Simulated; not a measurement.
# Zn_Ga (+1) in a 54-atom cell of GaN (F-43m)

Wanted: the geometry of Zn_Ga at charge +1 in GaN (F-43m), and the states that it brings. We take a cell of 54 host atoms with 1 Ga taken out and 1 Zn put in.

Calculated with an electronic-structure code; plane-wave PAW DFT, r2SCAN; relaxation of all atoms of a supercell at fixed charge in a uniform background; PAW set soft_1.

### Step 1. The starting structure

The cell holds 54 atoms: 26 Ga, 27 N and 1 Zn. Its edges and angles: a = 9.542 Å, b = 9.542 Å, c = 9.542 Å, α = 60.0°, β = 60.0°, γ = 60.0°. It derives from GaN (space group F-43m). Nearest the centre at fractional (0.333, 0.667, 0.667): Zn35 at 0.00 Å, N30 at 1.95 Å, N18 at 1.95 Å, N34 at 1.95 Å, N36 at 1.95 Å, Ga33 at 3.18 Å, Ga17 at 3.18 Å, Ga29 at 3.18 Å. The cell carries charge +1.

As a file:

```xyz
54
Lattice="0.0000 6.7473 6.7473 6.7473 0.0000 6.7473 6.7473 6.7473 0.0000" Properties=species:S:1:pos:R:3 pbc="T T T"
Ga    0.0000    0.0000    0.0000
N     1.1245    1.1245    1.1245
Ga    2.2491    2.2491    0.0000
N     3.3736    3.3736    1.1245
Ga    4.4982    4.4982    0.0000
N     5.6227    5.6227    1.1245
Ga    2.2491    0.0000    2.2491
N     3.3736    1.1245    3.3736
Ga    4.4982    2.2491    2.2491
N     5.6227    3.3736    3.3736
Ga    6.7473    4.4982    2.2491
N     7.8718    5.6227    3.3736
Ga    4.4982    0.0000    4.4982
N     5.6227    1.1245    5.6227
Ga    6.7473    2.2491    4.4982
N     7.8718    3.3736    5.6227
Ga    8.9964    4.4982    4.4982
N    10.1209    5.6227    5.6227
Ga    0.0000    2.2491    2.2491
N     1.1245    3.3736    3.3736
Ga    2.2491    4.4982    2.2491
N     3.3736    5.6227    3.3736
Ga    4.4982    6.7473    2.2491
N     5.6227    7.8718    3.3736
Ga    2.2491    2.2491    4.4982
N     3.3736    3.3736    5.6227
Ga    4.4982    4.4982    4.4982
N     5.6227    5.6227    5.6227
Ga    6.7473    6.7473    4.4982
N     7.8718    7.8718    5.6227
Ga    4.4982    2.2491    6.7473
N     5.6227    3.3736    7.8718
Ga    6.7473    4.4982    6.7473
N     7.8718    5.6227    7.8718
Zn    8.9964    6.7473    6.7473
N    10.1209    7.8718    7.8718
Ga    0.0000    4.4982    4.4982
N     1.1245    5.6227    5.6227
Ga    2.2491    6.7473    4.4982
N     3.3736    7.8718    5.6227
Ga    4.4982    8.9964    4.4982
N     5.6227   10.1209    5.6227
Ga    2.2491    4.4982    6.7473
N     3.3736    5.6227    7.8718
Ga    4.4982    6.7473    6.7473
N     5.6227    7.8718    7.8718
Ga    6.7473    8.9964    6.7473
N     7.8718   10.1209    7.8718
Ga    4.4982    4.4982    8.9964
N     5.6227    5.6227   10.1209
Ga    6.7473    6.7473    8.9964
N     7.8718    7.8718   10.1209
Ga    8.9964    8.9964    8.9964
N    10.1209   10.1209   10.1209
```

The host's dielectric constants go in as inputs: 6.00 for the electrons alone, 10.56 with the ions, computed on the host (DFPT, PBEsol, on the r2SCAN cell), and a cell off the functional's own equilibrium shifts the ionic part.

The cell's shortest repeat is 9.5 Å.

Spin is on, and the cell's moment is fixed at 2 μB.

### Step 2. Relaxing the atoms, r2SCAN

Random displacements of about 0.05 Å break the site symmetry at the start, so that the relaxation can reach a distorted minimum if there is one. Forces are taken on a 2×2×2 shifted mesh. The cell holds 1 electron fewer than the neutral one, with a uniform background that keeps it neutral on the whole. The moment is locked at 2 μB to get this spin state; other moments, where tried, are runs of their own.

qp1_M2.relax/input.yaml

```yaml
crystal:
  lattice:
    - [0.0, 2.24909694, 2.24909694]
    - [2.24909694, 0.0, 2.24909694]
    - [2.24909694, 2.24909694, 0.0]
  atoms:
    - { symbol: Ga, position: [0.0, 0.0, 0.0] }
    - { symbol: "N", position: [0.25, 0.25, 0.25] }
  supercell: [3, 3, 3]
  defects: [{ substitution: { at: 34, symbol: Zn } }]
total_charge: 1
basis:
  ecutwfc: 500
  xc_grid: 2
hamiltonian:
  xc: r2scan
  pseudopotentials: { kind: paw, paw: { folder: soft_1 } }
kpoints:
  mp_grid: { grid: [2, 2, 2], shift: [0.5, 0.5, 0.5] }
magnetization:
  spin_polarized: true
  initial_magnetization: 2
  spin_locking: { lock_magnetization: hard }
scf:
  occupations: { method: fixed }
  max_iter: 80
output:
  forces: true
  charged_corrections:
    epsilon: 6.0
    static_epsilon: 10.56
    defect_position: [0.333333, 0.666667, 0.666667]
relax:
  f_tol: 0.02
  max_steps: 60
  random_displacement: { amplitude: 0.05, seed: 4351 }
checkpoint:
  write: "../qp1_M2.relax.run"
  compress: false
  write_wavefunctions: false
  write_every: 100000
```

Launch:

```
dft run input.yaml --threads 8 --pin off --max-ram 18841MiB --backend cpu --events-out ev --progress --plain --runs-dir out
```

Numbers of over 12 decimals in the logs are rounded to 6 here.

The program printed:

```text
[... repeated set-up lines and file paths are left out, and long positions are rounded to six places ...]
Warning: This run holds its total moment fixed (magnetization.spin_locking.lock_magnetization: hard) and mixes its density by anderson or broyden (scf.mixing.algorithm, typed or taken by auto). [...]
Engine: dft, aarch64-unknown-linux-gnu
Pseudopotentials: kind: paw
Pseudopotential: Ga, paw, valence charge 13, recommended cutoff 500 eV (meta_gga), soft_1/Ga.paw
Pseudopotential: N, paw, valence charge 5, recommended cutoff 500 eV (meta_gga), soft_1/N.paw
Pseudopotential: Zn, paw, valence charge 12, recommended cutoff 500 eV (meta_gga), soft_1/Zn.paw
Functional definition: r2SCAN
  parameter k0 = 0.174
  parameter k1 = 0.065
  parameter a1 = 4.9479
  exchange = r2scan_x(k0 = k0, k1 = k1, a1 = a1)
  correlation = r2scan_c
Crystal: 54 atoms, lattice volume = 614.353 Å³
Basis set: ecut = 500 eV, 15593 PW (Γ), exchange–correlation on 144×144×144 points (8 copies of the dense FFT grid, shifted against one another)
Bands: 297, of which v1, the nominal top of the filled ones, is band 242 counted from 1 (241 counted from 0)
Symmetry: 1 space group operations
k-points: 4 of 8 (time reversal used)
Non-local potential: Ga, projectors of the file, l = 0: 2, l = 1: 2, l = 2: 3, l = 3: 1
Non-local potential: N, projectors of the file, l = 0: 2, l = 1: 2, l = 2: 1
Non-local potential: Zn, projectors of the file, l = 0: 2, l = 1: 2, l = 2: 3, l = 3: 1
PAW form: soft (Blöchl's): semilocal exchange-correlation on the pseudo side does not see the compensation charge
PAW frozen core: Ga, regenerated for the run's functional (the file was generated under x = pbe(κ = 0.804, μ = 0.219515), c = pbe(β = 0.066725))
PAW frozen core: N, regenerated for the run's functional (the file was generated under x = pbe(κ = 0.804, μ = 0.219515), c = pbe(β = 0.066725))
PAW frozen core: Zn, regenerated for the run's functional (the file was generated under x = pbe(κ = 0.804, μ = 0.219515), c = pbe(β = 0.066725))
PAW one-centre angular grid: Ga, 590 points (default); XC on 160 Gauss nodes
PAW one-centre angular grid: N, 302 points (default); XC on 160 Gauss nodes
PAW one-centre angular grid: Zn, 590 points (default); XC on 160 Gauss nodes
Initial density: superposition of atomic densities (chi_scale 0.1, normalization cell, long waves kept (reshape's long-wave potential 0.06 eV rms))
Starting moments: Σ|m| = 2 μB on 54 of 54 sites
Initial wavefunctions: pseudopotential atomic-orbital guess
Functional: x = r2scan, c = r2scan; τ floored in thin density (d = 2e-4 eV/Å³)
SCF iter   1: F=—  HF=-112316.831381 eV  |F-HF|=—  |Δ(HF+E_count)|=         —  Δρ=6.03e-2 (↑5.89e-2 ↓6.03e-2)  dr2=6.54e1  dr2_τ=1.80e0  dr2_m=1.99e-1  M=2.000 μB ∫|m|=2.060 μB  β_m=1.20  ethr=3.10e-3  ⟨swp⟩=4.0  Hψ=6559  notcnv=0  defer=405
preconditioner: auto → Resta (q_TF=auto, 2.622 Å⁻¹)  ε∞=4.5  [insulator: Δε(μ)=0.117 eV  Ē_g=17.709 eV  n_scr=168 (ndim 8)  ℏωp=33.0 eV  f_vac=0.000  ε∞_Penn≈4.5]
spin=Collinear: Resta preconditioning applied to the charge; magnetization (m = ρ↑ − ρ↓) channel mixes plain (no charge-response kernel on spin).
SCF iter   2: F=—  HF=-112305.431153 eV  |F-HF|=—  |Δ(HF+E_count)|=    1.14e1  Δρ=3.84e-2 (↑3.84e-2 ↓3.73e-2)  dr2=2.40e1  dr2_τ=9.06e-2  dr2_m=6.52e-3  M=2.000 μB ∫|m|=2.338 μB  β_m=1.20  ethr=3.10e-3  ⟨swp⟩=2.0  Hψ=4356  notcnv=0  defer=415  κ⁻¹=1.0e0(r=1)
SCF iter   3: F=—  HF=-112303.186363 eV  |F-HF|=—  |Δ(HF+E_count)|=    2.24e0  Δρ=1.73e-2 (↑1.62e-2 ↓1.73e-2)  dr2=3.81e0  dr2_τ=2.35e-2  dr2_m=1.27e-2  M=2.000 μB ∫|m|=2.410 μB  β_m=1.20  ethr=3.10e-3  ⟨swp⟩=2.0  Hψ=3916  notcnv=0  defer=415  κ⁻¹=8.2e-2(r=2)
SCF iter   4: F=—  HF=-112303.037353 eV  |F-HF|=—  |Δ(HF+E_count)|=   1.49e-1  Δρ=9.41e-3 (↑9.41e-3 ↓9.05e-3)  dr2=1.21e0  dr2_τ=1.18e-2  dr2_m=1.30e-3  M=2.000 μB ∫|m|=2.373 μB  β_m=1.20  ethr=7.86e-4  ⟨swp⟩=2.0  Hψ=2609  notcnv=0  defer=423  κ⁻¹=1.2e-2(r=3)
SCF iter   5: F=—  HF=-112302.960899 eV  |F-HF|=—  |Δ(HF+E_count)|=   7.65e-2  Δρ=2.87e-3 (↑2.70e-3 ↓2.87e-3)  dr2=1.31e-1  dr2_τ=1.30e-3  dr2_m=5.52e-3  M=2.000 μB ∫|m|=2.361 μB  β_m=1.20  ethr=2.50e-4  ⟨swp⟩=3.0  Hψ=3918  notcnv=0  defer=423  κ⁻¹=1.4e-3(r=4)
SCF iter   6: F=—  HF=-112302.984400 eV  |F-HF|=—  |Δ(HF+E_count)|=   2.35e-2  Δρ=2.10e-3 (↑2.00e-3 ↓2.10e-3)  dr2=5.61e-2  dr2_τ=4.15e-4  dr2_m=2.83e-4  M=2.000 μB ∫|m|=2.359 μB  β_m=1.20  ethr=2.71e-5  ⟨swp⟩=2.0  Hψ=2886  notcnv=0  defer=424  κ⁻¹=1.1e-3(r=5)
SCF iter   7: F=—  HF=-112303.011644 eV  |F-HF|=—  |Δ(HF+E_count)|=   2.72e-2  Δρ=1.39e-3 (↑1.39e-3 ↓1.36e-3)  dr2=2.07e-2  dr2_τ=1.36e-4  dr2_m=2.63e-4  M=2.000 μB ∫|m|=2.364 μB  β_m=1.20  ethr=1.16e-5  ⟨swp⟩=2.5  Hψ=3764  notcnv=0  defer=424  κ⁻¹=1.5e-4(r=6)
SCF iter   8: F=—  HF=-112303.019981 eV  |F-HF|=—  |Δ(HF+E_count)|=   8.34e-3  Δρ=8.66e-4 (↑7.32e-4 ↓8.66e-4)  dr2=6.77e-3  dr2_τ=3.87e-5  dr2_m=7.80e-5  M=2.000 μB ∫|m|=2.368 μB  β_m=1.20  ethr=4.28e-6  ⟨swp⟩=2.2  Hψ=2762  notcnv=0  defer=424  κ⁻¹=1.1e-4(r=7)
SCF iter   9: F=—  HF=-112303.021840 eV  |F-HF|=—  |Δ(HF+E_count)|=   1.86e-3  Δρ=1.48e-4 (↑1.47e-4 ↓1.48e-4)  dr2=1.87e-4  dr2_τ=3.34e-6  dr2_m=4.58e-6  M=2.000 μB ∫|m|=2.370 μB  β_m=1.20  ethr=1.40e-6  ⟨swp⟩=3.0  Hψ=4328  notcnv=0  defer=424  κ⁻¹=1.1e-5(r=8)
SCF iter  10: F=—  HF=-112303.022185 eV  |F-HF|=—  |Δ(HF+E_count)|=   3.44e-4  Δρ=1.06e-4 (↑1.04e-4 ↓1.06e-4)  dr2=9.03e-5  dr2_τ=9.52e-7  dr2_m=3.35e-7  M=2.000 μB ∫|m|=2.367 μB  β_m=1.20  ethr=3.87e-8  ⟨swp⟩=2.4  Hψ=4093  notcnv=0  defer=424  κ⁻¹=2.1e-6(r=8)
SCF iter  11: F=—  HF=-112303.022534 eV  |F-HF|=—  |Δ(HF+E_count)|=   3.50e-4  Δρ=4.68e-5 (↑4.68e-5 ↓4.45e-5)  dr2=1.70e-5  dr2_τ=2.19e-7  dr2_m=2.62e-7  M=2.000 μB ∫|m|=2.365 μB  β_m=1.20  ethr=1.86e-8  ⟨swp⟩=2.0  Hψ=3911  notcnv=0  defer=424  κ⁻¹=3.3e-6(r=8)
SCF iter  12: F=-112303.022611 eV  HF=-112303.022599 eV  |F-HF|=1.16e-5  |Δ(HF+E_count)|=   6.50e-5  Δρ=2.48e-5 (↑2.27e-5 ↓2.48e-5)  dr2=5.37e-6  dr2_τ=5.71e-8  dr2_m=6.51e-8  M=2.000 μB ∫|m|=2.365 μB  ethr=2.07e-9  ⟨swp⟩=4.0  Hψ=6589  notcnv=0
SCF 1 converged in 12 iterations: F = -112303.022611 eV  dr2 = 5.37e-6
  greatest PAW one-centre occupation: 0.994 electrons in one spin orbital (limit 2), on the Ga atom at site 30 (counted from 0), in its partial waves of l = 2
relax step   1: F+E_penalty+E_count = -112303.02261087 eV  Δ(F+E_penalty+E_count) = +0.000e0 eV  max|allowed force component| = 1.649e0 eV/Å  Δτ_max = 0.0000 Å  (12 SCF iters, dr2 threshold 1.00e-5 eV, accepted)
[... the SCF cycles and remarks between the steps are left out from here to the last step ...]
[...]
SCF iter   3: F=—  HF=-112304.261384 eV  |F-HF|=—  |Δ(HF+E_count)|=   2.50e-5  Δρ=9.91e-5 (↑9.53e-5 ↓9.91e-5)  dr2=8.11e-5  dr2_τ=9.01e-7  dr2_m=1.35e-6  M=2.000 μB ∫|m|=2.368 μB  β_m=1.20  ethr=7.17e-8  ⟨swp⟩=2.2  Hψ=2879  notcnv=0  defer=401  κ⁻¹=2.4e-1(r=2)
SCF iter   4: F=—  HF=-112304.261345 eV  |F-HF|=—  |Δ(HF+E_count)|=   3.94e-5  Δρ=5.79e-5 (↑5.79e-5 ↓5.77e-5)  dr2=3.19e-5  dr2_τ=1.31e-7  dr2_m=5.12e-8  M=2.000 μB ∫|m|=2.368 μB  β_m=1.20  ethr=1.68e-8  ⟨swp⟩=2.8  Hψ=3395  notcnv=0  defer=401  κ⁻¹=2.6e-2(r=3)
SCF iter   5: F=—  HF=-112304.261351 eV  |F-HF|=—  |Δ(HF+E_count)|=   5.77e-6  Δρ=1.70e-5 (↑1.35e-5 ↓1.70e-5)  dr2=4.45e-6  dr2_τ=4.63e-8  dr2_m=1.68e-7  M=2.000 μB ∫|m|=2.368 μB  β_m=1.20  ethr=6.59e-9  ⟨swp⟩=2.0  Hψ=3789  notcnv=0  defer=401  κ⁻¹=3.1e-3(r=4)
SCF iter   6: F=—  HF=-112304.261353 eV  |F-HF|=—  |Δ(HF+E_count)|=   2.02e-6  Δρ=8.14e-6 (↑7.68e-6 ↓8.14e-6)  dr2=1.72e-6  dr2_τ=6.54e-9  dr2_m=1.12e-8  M=2.000 μB ∫|m|=2.368 μB  β_m=1.20  ethr=9.20e-10  ⟨swp⟩=2.0  Hψ=3795  notcnv=0  defer=401  κ⁻¹=9.8e-4(r=5)
SCF iter   7: F=—  HF=-112304.261353 eV  |F-HF|=—  |Δ(HF+E_count)|=   6.49e-7  Δρ=4.97e-6 (↑4.97e-6 ↓4.65e-6)  dr2=5.67e-7  dr2_τ=2.28e-9  dr2_m=6.57e-9  M=2.000 μB ∫|m|=2.368 μB  β_m=1.20  ethr=3.55e-10  ⟨swp⟩=2.1  Hψ=2894  notcnv=0  defer=401  κ⁻¹=3.0e-4(r=6)
SCF iter   8: F=—  HF=-112304.261353 eV  |F-HF|=—  |Δ(HF+E_count)|=   4.76e-8  Δρ=1.71e-6 (↑1.61e-6 ↓1.71e-6)  dr2=6.13e-8  dr2_τ=6.72e-10  dr2_m=1.87e-9  M=2.000 μB ∫|m|=2.368 μB  β_m=1.20  ethr=2.07e-11  ⟨swp⟩=2.0  Hψ=7608  notcnv=0  κ⁻¹=1.2e-4(r=7)
SCF iter   9: F=-112304.261353 eV  HF=-112304.261353 eV  |F-HF|=2.74e-8  |Δ(HF+E_count)|=   1.57e-9  Δρ=8.14e-7 (↑7.45e-7 ↓8.14e-7)  dr2=1.18e-8  dr2_τ=8.39e-11  dr2_m=1.48e-10  M=2.000 μB ∫|m|=2.368 μB  ethr=1.27e-11  ⟨swp⟩=3.0  Hψ=4955  notcnv=0
SCF 4 converged in 9 iterations: F = -112304.261353 eV  dr2 = 1.18e-8
relax step   4: F+E_penalty+E_count = -112304.26135340 eV  Δ(F+E_penalty+E_count) = -7.273e-4 eV  max|allowed force component| = 1.650e-2 eV/Å  Δτ_max = 0.0029 Å  (9 SCF iters, accepted)
NSCF: frozen V_eff on 4 k-points
the band table was solved once a step of the walk had ended and its energy, with any forces and stress, was formed, with the checks that follow a solve (9390 applications of the Hamiltonian). They found nothing against the state; [...]
iter 1 solved again at ethr=2.43e-12 eV; its pass at ethr=3.10e-3 eV (dr2=1.17e-8 eV) is discarded
SCF iter   1: F=—  HF=-112304.261353 eV  |F-HF|=—  |Δ(HF+E_count)|=         —  Δρ=8.14e-7 (↑7.45e-7 ↓8.14e-7)  dr2=1.18e-8  dr2_τ=8.39e-11  dr2_m=1.48e-10  M=2.000 μB ∫|m|=2.368 μB  β_m=1.20  ethr=2.43e-12  ⟨swp⟩=2.5  Hψ=8442  notcnv=0
SCF iter   2: F=-112304.261353 eV  HF=-112304.261353 eV  |F-HF|=1.55e-8  |Δ(HF+E_count)|=   1.55e-8  Δρ=5.80e-7 (↑5.80e-7 ↓5.79e-7)  dr2=6.71e-9  dr2_τ=3.46e-11  dr2_m=6.17e-12  M=2.000 μB ∫|m|=2.368 μB  ethr=2.43e-12  ⟨swp⟩=2.0  Hψ=4344  notcnv=0
SCF 5 converged in 2 iterations: F = -112304.261353 eV  dr2 = 6.71e-9
NSCF: frozen V_eff on 4 k-points
the band table was solved once a step of the walk had ended and its energy, with any forces and stress, was formed, with the checks that follow a solve (7203 applications of the Hamiltonian). They found nothing against the state; [...]
SCF converged after 2 iterations
Stability not checked: this state was not tested for a lower state beside it, because the mixer in use, unlike msr1, does not test its closes by its own steps (another_mixer; see scf.mixing.algorithm and scf.lower_state_search)
Magnetization: 2.0000 μB (243.0000 up, 241.0000 down)
Absolute magnetization: 2.3715 μB (∫|ρ↑−ρ↓|, with the PAW one-centre terms)
Spin contamination: 0.0072 ħ² per cell (⟨S²⟩ above its minimum at these occupations)
Per-site moments (μB) at R_I (Å): [(0.000523608, 0.802800), (0.017754, 0.801642), (0.000510656, 0.803197), [... 51 left out ...]
Free energy (F): -112304.261353 eV
Harris-Foulkes:  -112304.261353 eV  (|F-HF|=1.55e-8)
Internal energy: -112304.261353 eV  (E = F + TS)
E sigma→0 (E₀):  -112304.261353 eV
Fermi energy:    9.251696 (↑ 9.263050, ↓ 9.020997) eV
--- Per-component energies (eV) ---
  E_band       = -374.274136
  E_kinetic    = 6507.126265
  E_local      = -38774.475111  (includes V_loc(G=0)·N_el)
  E_nonlocal   = -519.894337
  E_hartree    = 24084.750980
  E_xc         = -3128.866144
  E_vxc        = -3758.338712  (∫ρ·V_xc dr)
  E_paw        = -57716.911095  (= ΣΔE_a)
  E_vpaw       = -12203.486891  (= ΣTr[D̂ρ^β])
  E_aug_tail   = 0.000513  (compensation charges beyond the density's cutoff)
  E_vtau       = 205.291876  (kinetic-family band-sum trace: ∫τ·v_τ [+ j·A + Jᵃ·Aᵃ] dr)
  E_ewald      = -42738.031858
  E_core_change = -17.960565  (= ΣΔE_core)
  E_smearing   = -0.000000  (= −TS)
  E_closure    = -0.000000  (closes the sum)
  E_deformation_potential = 17.977963  (in the stress; not in F)
  Σ components = -112304.261353   (vs F -112304.261353, Δ=0.00e0)
--- Forces (eV/Å), atoms counted from 1 ---
  atom   1  Ga    -0.00285728     0.00653784     0.00448050
  atom   2  N      0.00047949     0.00244957    -0.00407901
  [... 14 atoms left out ...]
  atom  17  Ga     0.00032769     0.00580134     0.00420874
  atom  18  N     -0.00495377     0.00309296     0.00072128
  [... 6 atoms left out ...]
  atom  25  Ga     0.00275416     0.00204840    -0.00162867
  [... 3 atoms left out ...]
  atom  29  Ga     0.00263557     0.00509977     0.00115279
  atom  30  N      0.00126838    -0.00300295     0.00250457
  [... 2 atoms left out ...]
  atom  33  Ga     0.00094203    -0.00271874    -0.00187023
  atom  34  N     -0.00264095    -0.00176868     0.00465060
  atom  35  Zn    -0.00212311    -0.00760968    -0.01648266
  atom  36  N      0.00817483     0.00713222     0.00627015
  [... 10 atoms left out ...]
  atom  47  Ga     0.00476220    -0.00129015     0.00337692
  [... 7 atoms left out ...]
  max |Σ_I F_I| component: 7.12e-3 eV/Å
--- Charged-cell corrections in eV (Makov–Payne, q = +1.000 e, ε = 10.560) ---
  F (periodic)     = -112304.261353  (uncorrected; the corrections below are reported, never added to it)
  E_corr1          = +0.231646  (monopole, q²α_M/2εL)
  F Makov-Payne    = -112304.029707  (F + E_corr1; no measured alignment; for a localised charge, not one spread in a band: unchecked)
  no potential alignment in this run, which stands beside a crystal: run the host's input off dft write-host-input, and read the two finished runs by dft place-levels (neither reads a slab, a wire or a sheet, whose cell leaves a vacuum)
--- Band table (eV; the first three rows and the last of 8) ---
  k-point 0 ↑: bands = ["-7.3615", "-6.8874", "-6.6895", "-6.6892", [... 289 left out ...] "18.7259", "18.8382", "19.0037", "20.1569"]
  k-point 1 ↑: bands = ["-7.1740", "-7.0148", "-6.8623", "-6.7651", [... 289 left out ...] "18.4446", "18.7218", "19.1860", "19.3561"]
  [... further k-points left out ...]
--- Relaxed structure (4 steps of the walk, 4 accepted, 0 SCFs on fresh bases) ---
  F+E_penalty+E_count = -112304.26135340 eV   max|allowed force component| = 1.650e-2 eV/Å
  atoms:
    - { symbol: Ga, position: [-0.001077, 0.000737, -0.000723] }
    - { symbol: N, position: [0.082465, 0.083883, 0.082435] }
    [... 14 atoms left out ...]
    - { symbol: Ga, position: [-0.000247, 0.666697, 0.665243] }
    - { symbol: N, position: [0.075303, 0.753057, 0.751606] }
    [... 6 atoms left out ...]
    - { symbol: Ga, position: [0.331896, 0.334444, -0.000349] }
    [... 3 atoms left out ...]
    - { symbol: Ga, position: [0.331883, 0.334599, 0.665212] }
    - { symbol: N, position: [0.418275, 0.410083, 0.751586] }
    [... 2 atoms left out ...]
    - { symbol: Ga, position: [0.331930, 0.666664, 0.333143] }
    - { symbol: N, position: [0.418237, 0.753023, 0.408702] }
    - { symbol: Zn, position: [0.332318, 0.667009, 0.665482] }
    - { symbol: N, position: [0.418202, 0.753001, 0.751556] }
    [... 10 atoms left out ...]
    - { symbol: Ga, position: [0.666364, 0.334412, 0.665212] }
    [... 7 atoms left out ...]
```

The job ended after 4.9 min (8 threads of Arm Neoverse V2, shared host; peak memory 8.6 GiB).

Relaxation path:

| step | energy less that of the first step (eV) | largest force component (eV/Å) |
| --- | --- | --- |
| 1 | 0.0000 | 1.6487 |
| 2 | -0.9321 | 0.8519 |
| 3 | -1.2380 | 0.0430 |
| 4 | -1.2387 | 0.0165 |

The atoms that moved most (Å, from the sites as typed, ahead of the random displacement, the mean shift of all atoms taken out):

| atom | dx | dy | dz | length |
| --- | --- | --- | --- | --- |
| N36 | 0.033 | 0.033 | 0.033 | 0.057 |
| N18 | 0.033 | -0.032 | -0.032 | 0.056 |
| N30 | -0.032 | 0.033 | -0.032 | 0.056 |
| N34 | -0.031 | -0.031 | 0.033 | 0.055 |
| Ga53 | -0.010 | 0.000 | 0.000 | 0.010 |
| Ga31 | 0.000 | 0.000 | -0.010 | 0.010 |
| Ga23 | 0.000 | -0.010 | 0.000 | 0.010 |
| Ga29 | 0.001 | -0.008 | 0.001 | 0.008 |

The largest force component ends at 0.0165 eV/Å, within the tolerance of 0.02 eV/Å. The energy fell by 1.24 eV, counted from the randomly displaced start.

Neighbours of Zn35 at the end:

| atom | distance (Å) |
| --- | --- |
| N34 | 2.001 |
| N30 | 2.002 |
| N18 | 2.002 |
| N36 | 2.010 |
| Ga33 | 3.175 |
| Ga29 | 3.175 |
| Ga17 | 3.176 |
| Ga51 | 3.180 |
| Ga21 | 3.180 |
| Ga47 | 3.181 |
| Ga5 | 3.181 |
| Ga25 | 3.181 |
| Ga13 | 3.182 |
| Ga53 | 3.185 |
| Ga23 | 3.186 |
| Ga31 | 3.186 |

### Step 3. What came out

| Property | Result |
| --- | --- |
| charge | +1 |
| total moment | 2.00 μB, locked in the input |
| energy gained in the first finished relaxation of this state as set up | 1.24 eV, from the randomly displaced start |
| largest displacement from the ideal sites | 0.06 Å |
| neighbours of Zn35 | N 2.00, N 2.00, N 2.00, N 2.01, Ga 3.17, Ga 3.18, Ga 3.18, Ga 3.18, Ga 3.18, Ga 3.18, Ga 3.18, Ga 3.18, Ga 3.18, Ga 3.18 Å |
| move of Zn35 off its site | 0.01 Å |

**Reading.** At charge +1 the cell relaxes by 1.24 eV from its start (a figure that depends in part on that start) in its first finished relaxation; after the last one (r2SCAN) atoms stand up to 0.06 Å from the ideal sites. The energy fell by 1.239 eV from the randomly displaced start; against the sites as typed, N36 ends farthest off, by 0.06 Å, once the mean shift is taken out. The character of the states at the filling edge was not obtained, because no run with that analysis finished for this charge. Keep in mind: r2SCAN makes the gap too small and tends to spread out bound carriers.

[Logs are printed without paths, hosts, clocks, repeated set-up lines and the standing remarks that a program may print on its own settings, such as how far it seeks lower states.]

[Hosts, paths, dates, database ids (printed as entryN), source tags and the programs' standing remarks are cut or masked in the printed files.]

[A defect's name tells the site on which it was built; relaxed atoms can leave that site.]

[For some hosts the program warned that the k-mesh of the response run may be too coarse for force constants and the static dielectric constant; such warnings are not shown here.]
